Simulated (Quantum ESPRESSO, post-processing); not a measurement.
# IrAl(110), 4 layers against a metal electrode, stepped through the charge of the slab, part 4 of 4

Aim: how the results for IrAl(110), 4 layers against a metal electrode change with the charge of the slab.

Quantum ESPRESSO 7.5; plane-wave DFT, PBE, GBRV ultrasoft pseudopotentials.

So far. Step 5 (Ground state, 1 ×10¹³ e/cm²): Inside the slab this potential holds the local part of the pseudopotentials, which can be repulsive at the nuclei; only its value in the vacuum has a meaning of its own.

The structure was built from a prototype and need not be the compound's stable phase.

## Step 6: SCF with pw.x, -1.5 ×10¹³ e/cm²

Input file m1.esm.in:

```
&control
  prefix = 'm1.esm'
  outdir = './out'
  pseudo_dir = './pseudo'
  calculation = 'scf'
  tprnfor = .true.
/
&system
  ibrav = 0
  nat = 8
  ntyp = 2
  ecutwfc = 40
  ecutrho = 200
  occupations = 'smearing'
  smearing = 'mv'
  degauss = 0.02
  assume_isolated = 'esm'
  esm_bc = 'bc3'
  tot_charge = -0.01935
/
&electrons
  conv_thr = 1e-08
  mixing_beta = 0.25
  electron_maxstep = 160
  mixing_mode = 'local-TF'
  mixing_ndim = 12
  startingpot = 'file'
/
ATOMIC_SPECIES
  Ir  192.2170  ir_pbe_v1.2.uspp.F.UPF
  Al  26.9815  al_pbe_v1.uspp.F.UPF
CELL_PARAMETERS angstrom
  3.01517771300000 0.00000000000000 0.00000000000000
  0.00000000000000 4.26587211500000 0.00000000000000
  0.00000000000000 0.00000000000000 21.38106198139619
ATOMIC_POSITIONS crystal
  Ir  0.000000000000 0.000000000000 -0.074992910818
  Al  0.500000000000 0.500000000000 -0.084012065418
  Ir  0.000000000000 0.500000000000 0.022215583782
  Al  0.500000000000 0.000000000000 0.019524540782
  Ir  0.000000000000 0.000000000000 0.118095500982
  Al  0.500000000000 0.500000000000 0.120786543982
  Ir  0.000000000000 0.500000000000 0.215303995582
  Al  0.500000000000 0.000000000000 0.224323150182
K_POINTS automatic
  10 8 1 0 0 0
```

Command:

```console
$ cp -r out/m2.esm.save out/m1.esm.save
$ OMP_NUM_THREADS=1 mpirun -n 4 pw.x -nk 4 -in m1.esm.in > m1.esm.out
```

Log:

```text
[banner, memory and clock lines left out]
Program PWSCF v.7.5 starts
[...]
Message from routine setup:
[...]
number of electrons       =        72.02
     number of Kohn-Sham states=           43
     kinetic-energy cutoff     =      40.0000  Ry
     charge density cutoff     =     200.0000  Ry
[...]
number of k points=    30  Marzari-Vanderbilt smearing, width (Ry)=  0.0200
[...]
Dense  grid:    88681 G-vectors     FFT dimensions: (  25,  40, 192)
[...]
The initial density is read from file :
[...]
negative rho (up, down):  1.277E+00 0.000E+00
     Starting wfcs are   64 randomized atomic wfcs
[...]
negative rho (up, down):  1.277E+00 0.000E+00
[...]
estimated scf accuracy    <       0.57151432 Ry
[...]
negative rho (up, down):  1.278E+00 0.000E+00
[...]
estimated scf accuracy    <       0.28118828 Ry
[...]
negative rho (up, down):  1.279E+00 0.000E+00
[...]
estimated scf accuracy    <       0.01464324 Ry
[...]
negative rho (up, down):  1.280E+00 0.000E+00
[...]
estimated scf accuracy    <       0.02723557 Ry
[...]
negative rho (up, down):  1.279E+00 0.000E+00
[...]
estimated scf accuracy    <       0.00130884 Ry
[...]
negative rho (up, down):  1.279E+00 0.000E+00
[...]
estimated scf accuracy    <       0.00298041 Ry
[...]
negative rho (up, down):  1.278E+00 0.000E+00
[...]
estimated scf accuracy    <       0.00045867 Ry
[...]
negative rho (up, down):  1.278E+00 0.000E+00
[...]
estimated scf accuracy    <       0.00081753 Ry
[...]
negative rho (up, down):  1.278E+00 0.000E+00
[...]
estimated scf accuracy    <       0.00025124 Ry
[...]
negative rho (up, down):  1.277E+00 0.000E+00
[...]
estimated scf accuracy    <       0.00036425 Ry
[...]
negative rho (up, down):  1.277E+00 0.000E+00
[...]
estimated scf accuracy    <       0.00003815 Ry
[...]
negative rho (up, down):  1.277E+00 0.000E+00
[...]
estimated scf accuracy    <       0.00006138 Ry
[...]
negative rho (up, down):  1.277E+00 0.000E+00
[...]
estimated scf accuracy    <       0.00010073 Ry
[...]
negative rho (up, down):  1.277E+00 0.000E+00
[...]
estimated scf accuracy    <       0.00006810 Ry
[...]
negative rho (up, down):  1.277E+00 0.000E+00
[...]
estimated scf accuracy    <       0.00010009 Ry
[...]
negative rho (up, down):  1.277E+00 0.000E+00
[...]
estimated scf accuracy    <       0.00000109 Ry
[...]
negative rho (up, down):  1.277E+00 0.000E+00
[...]
estimated scf accuracy    <       0.00000785 Ry
[...]
negative rho (up, down):  1.276E+00 0.000E+00
[...]
estimated scf accuracy    <       0.00000431 Ry
[...]
negative rho (up, down):  1.276E+00 0.000E+00
[...]
estimated scf accuracy    <       0.00000194 Ry
[...]
negative rho (up, down):  1.276E+00 0.000E+00
[...]
estimated scf accuracy    <       0.00000259 Ry
[...]
negative rho (up, down):  1.276E+00 0.000E+00
[...]
estimated scf accuracy    <       0.00000060 Ry
[...]
negative rho (up, down):  1.276E+00 0.000E+00
[...]
estimated scf accuracy    <       0.00000043 Ry
[...]
negative rho (up, down):  1.276E+00 0.000E+00
[...]
estimated scf accuracy    <       0.00000040 Ry
[...]
negative rho (up, down):  1.276E+00 0.000E+00
[...]
estimated scf accuracy    <       0.00000015 Ry
[...]
negative rho (up, down):  1.276E+00 0.000E+00
[...]
estimated scf accuracy    <       0.00000006 Ry
[...]
negative rho (up, down):  1.276E+00 0.000E+00
[...]
estimated scf accuracy    <       0.00000010 Ry
[...]
negative rho (up, down):  1.276E+00 0.000E+00
[...]
estimated scf accuracy    <       0.00000011 Ry
[...]
negative rho (up, down):  1.276E+00 0.000E+00
[...]
estimated scf accuracy    <       0.00000011 Ry
[...]
negative rho (up, down):  1.276E+00 0.000E+00
[...]
estimated scf accuracy    <       0.00000011 Ry
[...]
negative rho (up, down):  1.276E+00 0.000E+00
[...]
estimated scf accuracy    <       0.00000028 Ry
[...]
negative rho (up, down):  1.276E+00 0.000E+00
[...]
estimated scf accuracy    <       0.00000022 Ry
[...]
negative rho (up, down):  1.276E+00 0.000E+00
[...]
estimated scf accuracy    <       0.00000016 Ry
[...]
negative rho (up, down):  1.276E+00 0.000E+00
[...]
estimated scf accuracy    <       0.00000016 Ry
[...]
negative rho (up, down):  1.276E+00 0.000E+00
[...]
estimated scf accuracy    <       0.00000015 Ry
[...]
negative rho (up, down):  1.276E+00 0.000E+00
[...]
estimated scf accuracy    <       0.00000016 Ry
[...]
negative rho (up, down):  1.276E+00 0.000E+00
[...]
estimated scf accuracy    <       0.00000015 Ry
[...]
negative rho (up, down):  1.276E+00 0.000E+00
[...]
estimated scf accuracy    <       0.00000010 Ry
[...]
negative rho (up, down):  1.276E+00 0.000E+00
[...]
estimated scf accuracy    <       0.00000009 Ry
[...]
negative rho (up, down):  1.276E+00 0.000E+00
[...]
estimated scf accuracy    <       0.00000007 Ry
[...]
negative rho (up, down):  1.276E+00 0.000E+00
[...]
estimated scf accuracy    <       0.00000002 Ry
[...]
negative rho (up, down):  1.276E+00 0.000E+00
[...]
the Fermi energy is    -3.8816 ev
!    total energy              =    -754.27586491 Ry
     estimated scf accuracy    <          2.8E-09 Ry
     smearing contrib. (-TS)   =       0.00123421 Ry
     internal energy E=F+TS    =    -754.27709912 Ry
[...]
one-electron contribution =  -42063.75668524 Ry
     hartree contribution      =   21028.62316565 Ry
     xc contribution           =    -219.06209478 Ry
     ewald contribution        =   20499.91851524 Ry
     convergence has been achieved in  41 iterations
     negative rho (up, down):  1.276E+00 0.000E+00
[...]
Total force =     0.001103     Total SCF correction =     0.000268
[...]
```

Wall time 3.9 min (4 MPI ranks of Intel Xeon Platinum 8488C (Sapphire Rapids), shared host); peak memory 0.94 GiB; 15 min of CPU time.

Read from the output:

| Item | Value |
| --- | --- |
| Fermi energy | -3.882 eV |
| vacuum line at the lower end of the cell, over the Fermi level | 5.037 eV |
| slope of the potential above | -0.2717 eV/Å |
| vacuum line at the upper end of the cell, over the Fermi level | 3.882 eV |

Inside the slab this potential holds the local part of the pseudopotentials, which can be repulsive at the nuclei; only its value in the vacuum has a meaning of its own.

## Step 7: SCF with pw.x, -3 ×10¹³ e/cm²

m0.esm.in, as its differences from the input of step 6:

```diff
@@ -1,3 +1,3 @@
 &control
-  prefix = 'm1.esm'
+  prefix = 'm0.esm'
   outdir = './out'
@@ -18,3 +18,3 @@
   esm_bc = 'bc3'
-  tot_charge = -0.01935
+  tot_charge = -0.03869
 /
```

Command:

```console
$ cp -r out/m1.esm.save out/m0.esm.save
$ OMP_NUM_THREADS=1 mpirun -n 4 pw.x -nk 4 -in m0.esm.in > m0.esm.out
```

Log:

```text
[banner, memory and clock lines left out]
Program PWSCF v.7.5 starts
[...]
Message from routine setup:
[...]
number of electrons       =        72.04
     number of Kohn-Sham states=           43
     kinetic-energy cutoff     =      40.0000  Ry
     charge density cutoff     =     200.0000  Ry
[...]
number of k points=    30  Marzari-Vanderbilt smearing, width (Ry)=  0.0200
[...]
Dense  grid:    88681 G-vectors     FFT dimensions: (  25,  40, 192)
[...]
The initial density is read from file :
[...]
negative rho (up, down):  1.277E+00 0.000E+00
     Starting wfcs are   64 randomized atomic wfcs
[...]
negative rho (up, down):  1.277E+00 0.000E+00
[...]
estimated scf accuracy    <       0.56773061 Ry
[...]
negative rho (up, down):  1.278E+00 0.000E+00
[...]
estimated scf accuracy    <       0.27759416 Ry
[...]
negative rho (up, down):  1.279E+00 0.000E+00
[...]
estimated scf accuracy    <       0.01242139 Ry
[...]
negative rho (up, down):  1.280E+00 0.000E+00
[...]
estimated scf accuracy    <       0.02109693 Ry
[...]
negative rho (up, down):  1.279E+00 0.000E+00
[...]
estimated scf accuracy    <       0.00096239 Ry
[...]
negative rho (up, down):  1.279E+00 0.000E+00
[...]
estimated scf accuracy    <       0.00288795 Ry
[...]
negative rho (up, down):  1.278E+00 0.000E+00
[...]
estimated scf accuracy    <       0.00034795 Ry
[...]
negative rho (up, down):  1.278E+00 0.000E+00
[...]
estimated scf accuracy    <       0.00112223 Ry
[...]
negative rho (up, down):  1.278E+00 0.000E+00
[...]
estimated scf accuracy    <       0.00016660 Ry
[...]
negative rho (up, down):  1.278E+00 0.000E+00
[...]
estimated scf accuracy    <       0.00018502 Ry
[...]
negative rho (up, down):  1.277E+00 0.000E+00
[...]
estimated scf accuracy    <       0.00016029 Ry
[...]
negative rho (up, down):  1.277E+00 0.000E+00
[...]
estimated scf accuracy    <       0.00007421 Ry
[...]
negative rho (up, down):  1.277E+00 0.000E+00
[...]
estimated scf accuracy    <       0.00003850 Ry
[...]
negative rho (up, down):  1.277E+00 0.000E+00
[...]
estimated scf accuracy    <       0.00002994 Ry
[...]
negative rho (up, down):  1.277E+00 0.000E+00
[...]
estimated scf accuracy    <       0.00003200 Ry
[...]
negative rho (up, down):  1.276E+00 0.000E+00
[...]
estimated scf accuracy    <       0.00000378 Ry
[...]
negative rho (up, down):  1.276E+00 0.000E+00
[...]
estimated scf accuracy    <       0.00000706 Ry
[...]
negative rho (up, down):  1.277E+00 0.000E+00
[...]
estimated scf accuracy    <       0.00000580 Ry
[...]
negative rho (up, down):  1.277E+00 0.000E+00
[...]
estimated scf accuracy    <       0.00000596 Ry
[...]
negative rho (up, down):  1.276E+00 0.000E+00
[...]
estimated scf accuracy    <       0.00000581 Ry
[...]
negative rho (up, down):  1.276E+00 0.000E+00
[...]
estimated scf accuracy    <       0.00000380 Ry
[...]
negative rho (up, down):  1.276E+00 0.000E+00
[...]
estimated scf accuracy    <       0.00000351 Ry
[...]
negative rho (up, down):  1.276E+00 0.000E+00
[...]
estimated scf accuracy    <       0.00000284 Ry
[...]
negative rho (up, down):  1.276E+00 0.000E+00
[...]
estimated scf accuracy    <       0.00000559 Ry
[...]
negative rho (up, down):  1.276E+00 0.000E+00
[...]
estimated scf accuracy    <       0.00000407 Ry
[...]
negative rho (up, down):  1.276E+00 0.000E+00
[...]
estimated scf accuracy    <       0.00000333 Ry
[...]
negative rho (up, down):  1.276E+00 0.000E+00
[...]
estimated scf accuracy    <       0.00000426 Ry
[...]
negative rho (up, down):  1.276E+00 0.000E+00
[...]
estimated scf accuracy    <       0.00000470 Ry
[...]
negative rho (up, down):  1.276E+00 0.000E+00
[...]
estimated scf accuracy    <       0.00000514 Ry
[...]
negative rho (up, down):  1.276E+00 0.000E+00
[...]
estimated scf accuracy    <       0.00000080 Ry
[...]
negative rho (up, down):  1.276E+00 0.000E+00
[...]
estimated scf accuracy    <       0.00000029 Ry
[...]
negative rho (up, down):  1.276E+00 0.000E+00
[...]
estimated scf accuracy    <       0.00000021 Ry
[...]
negative rho (up, down):  1.276E+00 0.000E+00
[...]
estimated scf accuracy    <       0.00000005 Ry
[...]
negative rho (up, down):  1.276E+00 0.000E+00
[...]
estimated scf accuracy    <       0.00000006 Ry
[...]
negative rho (up, down):  1.276E+00 0.000E+00
[...]
estimated scf accuracy    <       0.00000003 Ry
[...]
negative rho (up, down):  1.276E+00 0.000E+00
[...]
estimated scf accuracy    <       0.00000003 Ry
[...]
negative rho (up, down):  1.276E+00 0.000E+00
[...]
the Fermi energy is    -2.7436 ev
!    total energy              =    -754.28075132 Ry
     estimated scf accuracy    <          6.1E-09 Ry
     smearing contrib. (-TS)   =       0.00130504 Ry
     internal energy E=F+TS    =    -754.28205636 Ry
[...]
one-electron contribution =  -42069.78559046 Ry
     hartree contribution      =   21034.65477353 Ry
     xc contribution           =    -219.06975467 Ry
     ewald contribution        =   20499.91851524 Ry
     convergence has been achieved in  37 iterations
     negative rho (up, down):  1.276E+00 0.000E+00
[...]
Total force =     0.002025     Total SCF correction =     0.000606
[...]
```

Wall time 3.5 min (4 MPI ranks); peak memory 0.91 GiB; 14 min of CPU time.

This step gave:

```
Fermi energy                                                   : -2.744 eV
slope of the potential above                                   : -0.5433 eV/Å
vacuum line at the upper end of the cell, over the Fermi level : 2.745 eV
```

Inside the slab this potential holds the local part of the pseudopotentials, which can be repulsive at the nuclei; only its value in the vacuum has a meaning of its own.

## Step 8: The series side by side

The series in one table:

```
the charge of the slab (positive: electrons removed)  electrode's level over the Fermi level (eV)  far face's level over the Fermi level (eV)  field in the gap (eV/Å)
                                      -3 ×10¹³ e/cm²                                        2.745                                       5.037                  -0.5433
                                    -1.5 ×10¹³ e/cm²                                        3.882                                       5.037                  -0.2717
                                       0 ×10¹³ e/cm²                                        5.037                                       5.036                0.0001752
                                       1 ×10¹³ e/cm²                                        5.815                                       5.038                   0.1814
                                       2 ×10¹³ e/cm²                                        6.599                                       5.037                   0.3627
                                       3 ×10¹³ e/cm²                                        7.387                                       5.039                   0.5439
                                     4.5 ×10¹³ e/cm²                                        8.578                                       5.036                   0.8158
                                       6 ×10¹³ e/cm²                                        9.778                                       5.039                    1.088
                                       7 ×10¹³ e/cm²                                        10.58                                       5.041                    1.269
                                       8 ×10¹³ e/cm²                                        11.39                                       5.041                     1.45
```

## Step 9: Worked from the printed numbers

Last interval: C = Δσ/ΔV = 0.00100 e/Å² / 0.808 V × 1602 = 1.99 µF/cm².

## Step 10: Results

```yaml
mean_capacitance_at_positive_charge: 2.02 μF/cm²
effective_gap_eps_0_c: 4.37 Å
top_atoms_to_electrode: 5.89 Å
```

The series holds 10 members; mean capacitance at positive charge: 2.02 μF/cm²; effective gap ε₀/C: 4.37 Å; top atoms to electrode: 5.89 Å (PBE, GBRV ultrasoft). Interval by interval C lies between 1.99 and 2.12 µF/cm². The far face's level moves by 0.01 eV over the series: the slab screens like a metal, and averaged over the positive charges the image plane lies 1.52 Å above the top atoms. Vacuum fills the gap; ions don't answer the charge; added electrons can spill towards the electrode at the most negative charges.

[Logs are printed without paths, hosts, clocks, repeated set-up lines and the standing remarks that a program may print on its own settings, such as how far it seeks lower states.]

[Hosts, paths, dates, database ids (printed as entryN), source tags and the programs' standing remarks are cut or masked in the printed files.]

[Maps of the electrostatic potential energy from the unnamed code leave out the sawtooth potential of an applied field or a dipole correction, so their vacuum need not be flat; planar profiles and work functions include it.]
